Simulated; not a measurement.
# linear In chain: one bond drawn out, part 2 of 4

Aim: how does the conductance of a linear In chain fall as one bond is opened?

DFT PBE, plane waves, PAW; relaxation of a chain's period (the session's first sound run).

So far. Step 2 (Relaxation of atoms and period): The cell's length comes to 2.892 Å with no moment.

## (3) The perfect wire

This step: DFT PBE, plane waves, PAW; channels and complex bands of a perfect chain.

At the relaxed period the Bloch states of the perfect chain are found at each energy: those that move forward count the open channels, and those that decay describe how a disturbance dies away inside the wire itself. An energy step of 0.035 eV is under the 0.039 eV that the program asks for its thermal average at 300 K.

The input, input.yaml:

```yaml
crystal:
  lattice:
    - [7.5, 0.0, 0.0]
    - [0.0, 7.5, 0.0]
    - [0.0, 0.0, 2.8922721734]
  atoms:
    - { symbol: In, position: [0.5, 0.5, 0.0] }
kpoints:
  mp_grid: { grid: [1, 1, 28] }
scf:
  occupations: { method: fermi_dirac, width: 0.05 }
hamiltonian:
  xc: pbe
output:
  transmission:
    e_range: [-2, 2]
    de: 0.035
    kmesh: [1, 1]
    reduced_basis: true
    leads: [[0, 0]]
```

Launch:

```console
> dft run input.yaml --threads 4 --pin off --max-ram 8192MiB --backend cpu --events-out ev --progress --plain --runs-dir out
```

Numbers of over 12 decimals in the logs are rounded to 6 here.

The log of the run:

```text
[...]
Crystal: 1 atoms, lattice volume = 162.690 Å³
Basis set: ecut = 420 eV, 3185 PW (Γ)
Bands: 11, of which v1, the nominal top of the filled ones, is band 7 counted from 1 (6 counted from 0)
Symmetry: 16 space group operations
[...]
k-points: 15 of 28
[...]
SCF iter   1: F=—  HF=-5596.608081 eV  |F-HF|=—  |Δ(HF+E_count)|=         —  Δρ=9.51e-4  dr2=6.09e-3  ethr=1.77e-3  ⟨swp⟩=5.8  Hψ=1062  notcnv=0
[...]
SCF iter   6: F=-5596.606493 eV  HF=-5596.606493 eV  |F-HF|=4.68e-8  |Δ(HF+E_count)|=   8.46e-7  Δρ=4.20e-6  dr2=2.02e-8  ethr=7.69e-10  ⟨swp⟩=5.3  Hψ=686  notcnv=0
SCF 1 converged in 6 iterations: F = -5596.606493 eV  dr2 = 2.02e-8
[...]
transmission: 4 of 24 steps passed
transmission: 8 of 24 steps passed
[...]
transmission: 24 of 24 steps passed
SCF converged after 6 iterations
Free energy (F): -5596.606493 eV
[...]
Internal energy: -5596.583718 eV  (E = F + TS)
E sigma→0 (E₀):  -5596.595106 eV
Entropy (-TS):   -0.022775 eV (-22.775 meV/atom)
Fermi energy:    -1.149258 eV
[...]
--- Band table (eV; the first three rows and the last of 15) ---
  k-point 0: bands = [... 3 lower, -15.8356, -15.8356, -7.5986, -1.3412, -1.3412, 1.2263, 2.5313, 4.1694]
  k-point 1: bands = [... 3 lower, -15.8404, -15.8404, -7.5762, -1.3146, -1.3146, 1.2486, 2.5538, 4.1913]
  k-point 2: bands = [... 3 lower, -15.8546, -15.8546, -7.5089, -1.2352, -1.2352, 1.3158, 2.6212, 4.2569]
  k-point 14: bands = [... 3 lower, -16.0335, -15.6272, -2.9464, -2.4716, 2.4107, 2.4107, 5.0941, 5.0941]
--- Transmission ---
  basis      : 497 plane waves across, 4 finite elements along
  points     : 1, standing for a mesh of 1 x 1
  filling    : by the input's occupations and mesh, since the crystals that have channels conduct as metals do. If one of these is a semiconductor, that mesh has misplaced its level
  energies   : 115 from -2.000000 to 1.990000 eV about the Fermi level, 0.035000 eV apart; the leads are filled to 0.000000 eV, and channels, transmission and decay are at -0.005000 eV
  crystal 0  : In1, at the sites [0, 0], period 2.8923 Å: whole cells are its period
    offset         : up to 0.0000 Å between an atom of the period and one for which it stands
    filled         : 18.4 meV over the level at which it is neutral
    channels       : 3.000000e0 a spin
    conductance    : 4.1307e14 S/m² at 300 K; may be off by some 0.0 % by where its bands' edges are placed, 0.0 % from the distance to neutral
```

Run time: 6.7 s. Hardware: 4 threads of Arm Neoverse V2, shared host; peak memory 0.41 GiB; 23 s of CPU time.

The column dr2 measures how far the density is from self-consistency, as an energy; F and HF (Harris–Foulkes) agree once it is small.

This step gave:

| Property | Result |
| --- | --- |
| energy at zero smearing | -5596.5951 eV |
| channels at the energy nearest the Fermi level, one spin | 3 |
| conductance of the lead as this run defines it | 2.999 G₀ |
| band gap | 0 eV |

The open channels of the lead, one spin by energy, zero at the Fermi level:

| energy (eV) | open channels of the lead, one spin |
| --- | --- |
| -2.000 | 1 |
| -1.895 | 1 |
| -1.790 | 0 |
| -1.685 | 0 |
| -1.615 | 0 |
| -1.510 | 0 |
| -1.405 | 0 |
| -1.300 | 1 |
| -1.195 | 1 |
| -1.090 | 1 |
| -0.985 | 1 |
| -0.915 | 1 |
| -0.810 | 1 |
| -0.705 | 1 |
| -0.600 | 1 |
| -0.495 | 1 |
| -0.390 | 1 |
| -0.285 | 1 |
| -0.215 | 1 |
| -0.110 | 3 |
| -0.005 | 3 |
| 0.100 | 3 |
| 0.205 | 3 |
| 0.310 | 3 |
| 0.415 | 3 |
| 0.485 | 3 |
| 0.590 | 3 |
| 0.695 | 3 |
| 0.800 | 3 |
| 0.905 | 3 |
| 1.010 | 3 |
| 1.115 | 3 |
| 1.185 | 3 |
| 1.290 | 3 |
| 1.395 | 3 |
| 1.500 | 3 |
| 1.605 | 3 |
| 1.710 | 3 |
| 1.815 | 3 |
| 1.885 | 3 |

The slowest values at each energy, most degenerate partners merged, listed up to 1.5 1/Å. Table of Im kz of the slowest decaying states by energy, zero at the Fermi level:

| energy (eV) | decay 1 (Å⁻¹) | decay 2 (Å⁻¹) | decay 3 (Å⁻¹) | decay 4 (Å⁻¹) |
| --- | --- | --- | --- | --- |
| -2.000 | 0.621 | 1.09 | 1.24 | 1.35 |
| -1.790 | 0.00615 | 0.586 | 1.06 | 1.21 |
| -1.615 | 0.0244 | 0.554 | 1.04 | 1.19 |
| -1.405 | 0.0188 | 0.514 | 1.01 | 1.17 |
| -1.195 | 0.469 | 0.984 | 1.14 | 1.28 |
| -0.985 | 0.418 | 0.954 | 1.12 | 1.27 |
| -0.810 | 0.370 | 0.929 | 1.10 | 1.25 |
| -0.600 | 0.302 | 0.897 | 1.07 | 1.23 |
| -0.390 | 0.211 | 0.865 | 1.05 | 1.21 |
| -0.215 | 0.0721 | 0.837 | 1.02 | 1.20 |
| -0.005 | 0.802 | 0.994 | 1.17 | 1.21 |
| 0.205 | 0.766 | 0.966 | 1.15 | 1.19 |
| 0.415 | 0.728 | 0.936 | 1.13 | 1.17 |
| 0.590 | 0.694 | 0.910 | 1.11 | 1.14 |
| 0.800 | 0.652 | 0.879 | 1.09 | 1.12 |
| 1.010 | 0.607 | 0.846 | 1.07 | 1.09 |
| 1.185 | 0.566 | 0.818 | 1.05 | 1.07 |
| 1.395 | 0.514 | 0.783 | 1.03 | 1.04 |
| 1.605 | 0.456 | 0.746 | 1.00 | 1.01 |
| 1.815 | 0.388 | 0.707 | 0.975 | 0.984 |

By hand: the program gives 4.1307 × 10^14 S/m² over the cell's cross-section of 56.25 Å² = 5.625 × 10^-19 m², so one cell conducts 2.324 × 10^-4 S. Divided by G0 = 2e²/h = 7.748 × 10^-5 S this is 3.00 G0, a resistance of 4.30 kΩ.

At the computed energy nearest the Fermi level there are 3 channels a spin, and the thermal average gives 3.00 G₀.

## (4) The open system, stretch of the bond -0.2 Å

This step: DFT PBE, plane waves, PAW; transmission of a junction in a chain.

System of this step: linear In chain. The cell holds 12 atoms: 12 In. Cell: a = 7.500 Å, b = 7.500 Å, c = 34.507 Å, α = 90.0°, β = 90.0°, γ = 90.0°. Vacuum lies along a and b. The structure's axis is c.

The cell is now read as a scatterer between two semi-infinite leads, named by two sites one period apart. The scattering states in its self-consistent potential are matched to the leads' states at each energy. One point across is taken, as for a wire in vacuum.

The input, input.yaml:

```yaml
crystal:
  lattice:
    - [7.5, 0.0, 0.0]
    - [0.0, 7.5, 0.0]
    - [0.0, 0.0, 34.5072660802]
  atoms:
    - { symbol: In, position: [0.5, 0.5, 0.0] }
    - { symbol: In, position: [0.5, 0.5, 0.083816323] }
    - { symbol: In, position: [0.5, 0.5, 0.167632647] }
    - { symbol: In, position: [0.5, 0.5, 0.25144897] }
    - { symbol: In, position: [0.5, 0.5, 0.335265294] }
    - { symbol: In, position: [0.5, 0.5, 0.419081617] }
    - { symbol: In, position: [0.5, 0.5, 0.49710206] }
    - { symbol: In, position: [0.5, 0.5, 0.580918383] }
    - { symbol: In, position: [0.5, 0.5, 0.664734706] }
    - { symbol: In, position: [0.5, 0.5, 0.74855103] }
    - { symbol: In, position: [0.5, 0.5, 0.832367353] }
    - { symbol: In, position: [0.5, 0.5, 0.916183677] }
kpoints:
  mp_grid: { grid: [1, 1, 4] }
scf:
  occupations: { method: fermi_dirac, width: 0.05 }
hamiltonian:
  xc: pbe
output:
  transmission:
    e_range: [-2, 2]
    de: 0.035
    kmesh: [1, 1]
    reduced_basis: true
    leads: [[11, 0]]
  dos: { projected: true, e_range: [-4, 3] }
  write_potential: true
  write_density: true
  volumetric_format: npy
```

The log of the run:

```text
[...]
Crystal: 12 atoms, lattice volume = 1941.034 Å³
Basis set: ecut = 420 eV, 37955 PW (Γ)
Bands: 94, of which v1, the nominal top of the filled ones, is band 78 counted from 1 (77 counted from 0)
Symmetry: 16 space group operations
[...]
k-points: 3 of 4
[...]
SCF iter   1: F=—  HF=-67159.290959 eV  |F-HF|=—  |Δ(HF+E_count)|=         —  Δρ=1.22e-3  dr2=3.66e-1  ethr=1.77e-3  ⟨swp⟩=5.0  Hψ=913  notcnv=0
[...]
SCF iter   9: F=-67159.259470 eV  HF=-67159.259470 eV  |F-HF|=3.95e-8  |Δ(HF+E_count)|=   1.90e-8  Δρ=9.41e-7  dr2=6.07e-8  ethr=6.41e-11  ⟨swp⟩=10.0  Hψ=706  notcnv=0
SCF 1 converged in 9 iterations: F = -67159.259470 eV  dr2 = 6.07e-8
[...]
transmission: 43 of 258 steps passed
transmission: 86 of 258 steps passed
[...]
transmission: 258 of 258 steps passed
WARN: The output density's exchange-correlation potential varies sharply where the density is thin. Do not read a vacuum level from v_tot or v_xc, or from such a field of the output density. On a cell that repeats whose density bears no net charge and no dipole along the vacuum's axis use v_es (v_loc + v_h of the components); under efield.dipole_correction with no amplitude use v_es + v_field, which holds any externa [...]
SCF converged after 9 iterations
Free energy (F): -67159.259470 eV
[...]
Internal energy: -67159.014320 eV  (E = F + TS)
E sigma→0 (E₀):  -67159.136895 eV
Entropy (-TS):   -0.245150 eV (-20.429 meV/atom)
Fermi energy:    -1.144982 eV
[...]
--- Band table (eV) ---
  k-point 0: bands = [... 74 lower, -1.3298, -1.1886, -1.1886, -1.1775, -1.1775, -0.7703, -0.7703, -0.7633, ... 12 higher]
  k-point 1: bands = [... 74 lower, -1.3208, -1.2467, -1.2467, -1.2263, -1.1016, -1.1016, -0.8860, -0.8860, ... 12 higher]
  k-point 2: bands = [... 74 lower, -1.2991, -1.2991, -1.2866, -1.2866, -1.0126, -1.0126, -0.9919, -0.9919, ... 12 higher]
--- Transmission ---
  basis      : 497 plane waves across, 43 finite elements along
  points     : 1, standing for a mesh of 1 x 1
[...]
crystal 0  : In1, at the sites [11, 0], period 2.8923 Å, over 34.71 Å; its Hamiltonian steps by up to 1.6 meV
[...]
filled         : 2.7 meV over the level at which it is neutral
    channels       : 3.000000e0 a spin
[...]
junction   : crystal 0 to crystal 0, -1.45 to 30.17 Å
    transmission   : 2.962654e0 a spin
    error estimate : 1.306607e-3 a spin from the reduction of the transverse basis, at the most 1.872408e-3 at -0.075000 eV
    conductance    : 4.0719e14 S/m² at 300 K (4.0692e14 on every other energy)
    error estimate : 0.1 % from the energy spacing and 0.0 % from band edges of the leads and from resonances (wavevectors taken as independent; lower de), 0.0 % from the reduction of the transverse basis, 0.0 % from the steps of its leads' Hamiltonians or their offsets (lay more layers), 0.0 % from the distance to neutral
    resistance     : 3.3132e-5 Ω µm² beyond half of each lead's own
```

The job ended after 36 s (4 threads; peak memory 3 GiB; 2.2 min of CPU time).

Numbers from this step:

```yaml
energy_at_zero_smearing: -67159.1369 eV
transmission_at_the_energy_nearest_the_fermi_level_one_spin: 2.963
step_of_the_lead_s_hamiltonian: 1.6 meV
conductance_of_the_lead_as_this_run_defines_it: 2.998 G₀
conductance_of_the_junction: 2.956 G₀
```

Transmission, one spin against energy, zero at the Fermi level:

| energy (eV) | transmission, one spin |
| --- | --- |
| -2.000 | 0.938 |
| -1.790 | 0.653 |
| -1.615 | 0 |
| -1.405 | 0 |
| -1.195 | 0.998 |
| -0.985 | 0.994 |
| -0.810 | 0.993 |
| -0.600 | 0.992 |
| -0.390 | 0.991 |
| -0.215 | 0.990 |
| -0.005 | 2.96 |
| 0.205 | 2.93 |
| 0.415 | 2.91 |
| 0.590 | 2.91 |
| 0.800 | 2.91 |
| 1.010 | 2.92 |
| 1.185 | 2.92 |
| 1.395 | 2.93 |
| 1.605 | 2.93 |
| 1.815 | 2.93 |

Open channels of the lead, one spin against energy, zero at the Fermi level:

| energy (eV) | open channels of the lead, one spin |
| --- | --- |
| -2.000 | 1 |
| -1.790 | 1 |
| -1.615 | 0 |
| -1.405 | 0 |
| -1.195 | 1 |
| -0.985 | 1 |
| -0.810 | 1 |
| -0.600 | 1 |
| -0.390 | 1 |
| -0.215 | 1 |
| -0.005 | 3 |
| 0.205 | 3 |
| 0.415 | 3 |
| 0.590 | 3 |
| 0.800 | 3 |
| 1.010 | 3 |
| 1.185 | 3 |
| 1.395 | 3 |
| 1.605 | 3 |
| 1.815 | 3 |

Projected DOS an atom over height of the atomic layer and energy from the Fermi level. Layers: In In In In In In In In In In In In (hydrogen named only where alone); broadened by a Gaussian of 0.15 eV, since few k-points sample the long cell.

Ten even steps from '0' (0.08 states/eV) to '9' (2.34 states/eV), each cell a mean:
```
342433424333
343433434344
443533534444
545544554544
556555565566
788788788788
999899899999
222333322222
000000000000
000000000000
000000000000
000000000000
000000000000
000000000000
000000000000
000000000000
000000000000
000000000000
000000000000
000000000000
000000000000
000000000000
```
Columns: height of the atomic layer (Å) from 2.89 to 34.5; rows upwards: energy from the Fermi level (eV) from -3.98 to 1.47.

By hand: the program gives 4.0719 × 10^14 S/m² over the cell's cross-section of 56.25 Å² = 5.625 × 10^-19 m², so one cell conducts 2.290 × 10^-4 S. Divided by G0 = 2e²/h = 7.748 × 10^-5 S this is 2.96 G0, a resistance of 4.37 kΩ.

The conductance is 2.96 G₀, with 3 channels a spin open in the lead. The lead's Hamiltonian steps by 1.6 meV, which the program lets pass, though it counts in the error estimate.

## (5) The open system, stretch of the bond 0.3 Å

The bond is now opened by 0.3 Å, the other bonds kept.

The cell differs from the one that the last finished run ended in (c 34.507 → 35.007 Å).

input.yaml, the sections that differ from step 4:

```yaml
crystal:
  lattice:
    - [7.5, 0.0, 0.0]
    - [0.0, 7.5, 0.0]
    - [0.0, 0.0, 35.0072660802]
  atoms:
    - { symbol: In, position: [0.5, 0.5, 0.0] }
    - { symbol: In, position: [0.5, 0.5, 0.082619196] }
    - { symbol: In, position: [0.5, 0.5, 0.165238392] }
    - { symbol: In, position: [0.5, 0.5, 0.247857588] }
    - { symbol: In, position: [0.5, 0.5, 0.330476784] }
    - { symbol: In, position: [0.5, 0.5, 0.413095979] }
    - { symbol: In, position: [0.5, 0.5, 0.504284825] }
    - { symbol: In, position: [0.5, 0.5, 0.586904021] }
    - { symbol: In, position: [0.5, 0.5, 0.669523216] }
    - { symbol: In, position: [0.5, 0.5, 0.752142412] }
    - { symbol: In, position: [0.5, 0.5, 0.834761608] }
    - { symbol: In, position: [0.5, 0.5, 0.917380804] }
# kpoints, scf, hamiltonian, output: as in step 4
```

The log of the run:

```text
[...]
Crystal: 12 atoms, lattice volume = 1969.159 Å³
Basis set: ecut = 420 eV, 38549 PW (Γ)
Bands: 94, of which v1, the nominal top of the filled ones, is band 78 counted from 1 (77 counted from 0)
Symmetry: 16 space group operations
[...]
k-points: 3 of 4
[...]
SCF iter   1: F=—  HF=-67159.314248 eV  |F-HF|=—  |Δ(HF+E_count)|=         —  Δρ=1.00e-3  dr2=2.07e-1  ethr=1.77e-3  ⟨swp⟩=5.3  Hψ=920  notcnv=0  defer=1
[...]
SCF iter   9: F=-67159.294646 eV  HF=-67159.294646 eV  |F-HF|=1.40e-8  |Δ(HF+E_count)|=   9.27e-9  Δρ=5.73e-7  dr2=2.64e-8  ethr=6.41e-11  ⟨swp⟩=11.3  Hψ=671  notcnv=0
SCF 1 converged in 9 iterations: F = -67159.294646 eV  dr2 = 2.64e-8
[...]
transmission: 44 of 264 steps passed
transmission: 88 of 264 steps passed
[...]
transmission: 264 of 264 steps passed
[...]
SCF converged after 9 iterations
Free energy (F): -67159.294646 eV
[...]
Internal energy: -67159.053778 eV  (E = F + TS)
E sigma→0 (E₀):  -67159.174212 eV
Entropy (-TS):   -0.240868 eV (-20.072 meV/atom)
Fermi energy:    -1.136103 eV
[...]
--- Band table (eV) ---
  k-point 0: bands = [... 74 lower, -1.3094, -1.1764, -1.1764, -1.1596, -1.1596, -0.9135, -0.8093, -0.7803, ... 12 higher]
  k-point 1: bands = [... 74 lower, -1.3009, -1.3009, -1.2290, -1.2290, -1.0900, -1.0900, -0.8828, -0.8828, ... 12 higher]
  k-point 2: bands = [... 74 lower, -1.2819, -1.2819, -1.2653, -1.2653, -1.0100, -1.0100, -0.9785, -0.9785, ... 12 higher]
--- Transmission ---
  basis      : 497 plane waves across, 44 finite elements along
  points     : 1, standing for a mesh of 1 x 1
[...]
filled         : 7.8 meV over the level at which it is neutral
    channels       : 3.000000e0 a spin
[...]
junction   : crystal 0 to crystal 0, -1.45 to 30.67 Å
    transmission   : 2.903092e0 a spin
[...]
conductance    : 3.9838e14 S/m² at 300 K (3.9819e14 on every other energy)
[...]
resistance     : 8.9541e-5 Ω µm² beyond half of each lead's own
```

Elapsed: 36 s, on 4 threads; peak memory 3.1 GiB; 2.2 min of CPU time.

Numbers from this step:

```yaml
energy_at_zero_smearing: -67159.1742 eV
transmission_at_the_energy_nearest_the_fermi_level_one_spin: 2.903
step_of_the_lead_s_hamiltonian: 1.4 meV
conductance_of_the_junction: 2.892 G₀
```

Table of transmission, one spin by energy, zero at the Fermi level:

| energy (eV) | transmission, one spin |
| --- | --- |
| -2.000 | 0.872 |
| -1.895 | 0.818 |
| -1.790 | 0.350 |
| -1.685 | 0 |
| -1.615 | 0 |
| -1.510 | 0 |
| -1.405 | 0 |
| -1.300 | 0 |
| -1.195 | 0.980 |
| -1.090 | 0.978 |
| -0.985 | 0.976 |
| -0.915 | 0.976 |
| -0.810 | 0.975 |
| -0.705 | 0.974 |
| -0.600 | 0.973 |
| -0.495 | 0.973 |
| -0.390 | 0.973 |
| -0.285 | 0.973 |
| -0.215 | 0.972 |
| -0.110 | 2.83 |
| -0.005 | 2.90 |
| 0.100 | 2.88 |
| 0.205 | 2.83 |
| 0.310 | 2.80 |
| 0.415 | 2.78 |
| 0.485 | 2.78 |
| 0.590 | 2.78 |
| 0.695 | 2.78 |
| 0.800 | 2.79 |
| 0.905 | 2.80 |
| 1.010 | 2.81 |
| 1.115 | 2.81 |
| 1.185 | 2.82 |
| 1.290 | 2.82 |
| 1.395 | 2.83 |
| 1.500 | 2.83 |
| 1.605 | 2.83 |
| 1.710 | 2.83 |
| 1.815 | 2.83 |
| 1.885 | 2.83 |

Projected DOS an atom over height of the atomic layer and energy from the Fermi level. Layers: In In In In In In In In In In In In (hydrogen named only where alone); broadened by a Gaussian of 0.15 eV, since few k-points sample the long cell.

Values in states/eV, 22 rows by 12 columns, each cell a mean:
```
0.85 0.91 0.78 1.00 0.68 1.04 1.04 0.68 1.00 0.78 0.91 0.85
0.95 1.08 0.83 1.19 0.77 1.18 1.18 0.77 1.19 0.83 1.08 0.95
1.03 1.13 0.89 1.29 0.77 1.27 1.27 0.77 1.29 0.89 1.13 1.03
1.28 1.02 1.38 1.18 1.03 1.43 1.43 1.03 1.18 1.38 1.02 1.28
1.37 1.44 1.57 1.15 1.49 1.62 1.62 1.49 1.15 1.57 1.44 1.37
1.93 2.03 1.86 1.85 2.30 2.07 2.07 2.30 1.85 1.86 2.03 1.93
2.21 2.17 2.16 2.26 2.37 2.02 2.02 2.37 2.26 2.16 2.17 2.21
0.78 0.79 0.79 0.78 0.77 0.70 0.70 0.77 0.78 0.79 0.79 0.78
0.19 0.19 0.19 0.19 0.18 0.20 0.20 0.18 0.19 0.19 0.19 0.19
0.24 0.24 0.23 0.22 0.20 0.22 0.22 0.20 0.22 0.23 0.24 0.24
0.25 0.25 0.25 0.25 0.23 0.27 0.27 0.23 0.25 0.25 0.25 0.25
0.10 0.10 0.10 0.10 0.09 0.11 0.11 0.09 0.10 0.10 0.10 0.10
0.04 0.04 0.04 0.03 0.03 0.03 0.03 0.03 0.03 0.04 0.04 0.04
0.20 0.20 0.20 0.19 0.18 0.18 0.18 0.18 0.19 0.20 0.20 0.20
0.32 0.31 0.30 0.28 0.26 0.27 0.27 0.26 0.28 0.30 0.31 0.32
0.21 0.21 0.21 0.20 0.19 0.20 0.20 0.19 0.20 0.21 0.21 0.21
0.21 0.22 0.24 0.25 0.25 0.26 0.26 0.25 0.25 0.24 0.22 0.21
0.23 0.25 0.27 0.28 0.26 0.28 0.28 0.26 0.28 0.27 0.25 0.23
0.20 0.20 0.20 0.21 0.21 0.22 0.22 0.21 0.21 0.20 0.20 0.20
0.29 0.26 0.25 0.27 0.28 0.30 0.30 0.28 0.27 0.25 0.26 0.29
0.27 0.25 0.24 0.26 0.27 0.28 0.28 0.27 0.26 0.24 0.25 0.27
0.22 0.24 0.24 0.22 0.23 0.26 0.26 0.23 0.22 0.24 0.24 0.22
```
Columns: height of the atomic layer (Å) from 2.9e-9 to 32.1 (not evenly spaced); rows upwards: energy from the Fermi level (eV) from -3.98 to 1.47.

The conductance is 2.89 G₀, with 3 channels a spin open in the lead. The conductance is 0.98 times that of the last run that gave one. The lead's Hamiltonian steps by 1.4 meV, which the program lets pass, though it counts in the error estimate.

[end of part 2 of 4]

[Logs are printed without paths, hosts, clocks, repeated set-up lines and the standing remarks that a program may print on its own settings, such as how far it seeks lower states.]

[Hosts, paths, dates, database ids (printed as entryN), source tags and the programs' standing remarks are cut or masked in the printed files.]
